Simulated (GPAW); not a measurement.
```
A Zr chain with one bond drawn out: a series of junctions
1.0
     9.00000    0.00000    0.00000
     0.00000    9.00000    0.00000
     0.00000    0.00000   31.40000
Zr
12
Direct
  0.50000 0.50000 0.04140
  0.50000 0.50000 0.12420
  0.50000 0.50000 0.20701
  0.50000 0.50000 0.28981
  0.50000 0.50000 0.37261
  0.50000 0.50000 0.45541
  0.50000 0.50000 0.54459
  0.50000 0.50000 0.62739
  0.50000 0.50000 0.71019
  0.50000 0.50000 0.79299
  0.50000 0.50000 0.87580
  0.50000 0.50000 0.95860
# method: GPAW LCAO, PAW setups; Landauer transmission from Green's functions with principal layers (ASE), zero bias
# program: GPAW 26.7.0
# settings of one run: stretch 0.2 Å, DZP basis, PBE, grid spacing 0.2 Å, smearing width 0.1 eV, energies (-2, 2, 0.05) eV, broadening 0.0001 eV, 11 k-points along the leads, period 10.4 Å, temperature 300 K, bias (0.1, 0.2, 0.5, 1, 1.5, 2) V
# cost: 9 runs, 25 min in all on 1 thread of Arm Neoverse V1, shared host (the runs of this entry)
# notes: The geometry was built from estimated bond lengths and not relaxed, so the numbers describe this model structure. The run had no spin polarisation, so a magnetic state, which chains and small molecules with open shells often have, wasn’t tested. The currents use the zero-bias T(E) throughout, which holds only while the bias is small against the distance to the nearest feature. Within about eight thermal energies of the Fermi level ln T(E) bends sharply from one computed energy to the next, or the lead’s channel count changes, so the thermal averages, above all the thermopower, rest on an interpolation that may be rough. Atomic orbitals end short of the vacuum, so tunnelling across a wide gap comes out too low.
# conductance, first and last member: 4.29 and 0.251 G₀
# largest and smallest: 4.29 and 0.251 G₀
```

[Logs are printed without paths, hosts, clocks, repeated set-up lines and the standing remarks that a program may print on its own settings, such as how far it seeks lower states.]

[Hosts, paths, dates, database ids (printed as entryN), source tags and the programs' standing remarks are cut or masked in the printed files.]
